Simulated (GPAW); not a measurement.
# Calculated records

## Screening of a field by H-GaAs-Cl chair monolayer

The cell holds 4 atoms: 1 Cl, 1 As, 1 Ga and 1 H. Cell: a = 4.126 Å, b = 4.126 Å, c = 20.571 Å, α = 90.0°, β = 90.0°, γ = 120.0°. Vacuum lies along c.

```yaml
method: GPAW, PAW setups; slab in vacuum (and 2 further levels or steps)
program: GPAW 26.7.0
settings_of_one_run: mode pw, cutoff 500 eV, PBE, k mesh (9, 9), fermi-dirac smearing, smearing width 0.05 eV, nbands 200, dipole on, probe 5.8 Å, vac 8 Å
cost: 10 runs, 15 min in all on 1 thread of Arm Neoverse V2, shared host (the runs of this entry)
notes: The levels nearest the Fermi level on the mesh lie 1.20 eV apart, so the slab is gapped there: the smearing puts the Fermi level inside the gap, and from either face the ionisation energy is the work function plus 0.62 eV. Both are Kohn-Sham levels on the mesh, and semilocal gaps are too small, so the affinity tends to come out too large and the ionisation energy too small. The relaxation of atoms and cell ran in a fully periodic cell without the dipole layer, so the atoms of this polar layer felt a small spurious field. The layer’s cell and atoms come from the relaxation; spin-orbit coupling and temperature are left out.
work_function_upper_and_lower_face_fermi_level_placed_in_the_gap_by_the_smearing: 4.982 and 5.581 eV
ionisation_energy_from_the_upper_face_highest_filled_level_on_the_mesh: 5.60 eV
electron_affinity_from_the_upper_face_lowest_empty_kohn_sham_level_on_the_mesh: 4.40 eV
dipole_along_the_normal: 0.0485 e Å
induced_dipole_per_field: 0.398 e Å per V/Å
out_of_plane_polarisability_per_area_alpha_eps_0_a: 4.89 Å
```

The field induces 0.398 e Å per V/Å, a polarisable thickness α/(ε0 A) of 4.89 Å beside 4.57 Å between the outermost nuclei. A perfect conductor would give the distance between its two image planes; a dielectric of thickness t gives t(1 - 1/ε). The two faces differ by 0.60 eV, the step that the slab's dipole makes (e p/(ε0 A) gives 0.60 eV), so the dipole layer is needed.

[Logs are printed without paths, hosts, clocks, repeated set-up lines and the standing remarks that a program may print on its own settings, such as how far it seeks lower states.]

[Hosts, paths, dates, database ids (printed as entryN), source tags and the programs' standing remarks are cut or masked in the printed files.]
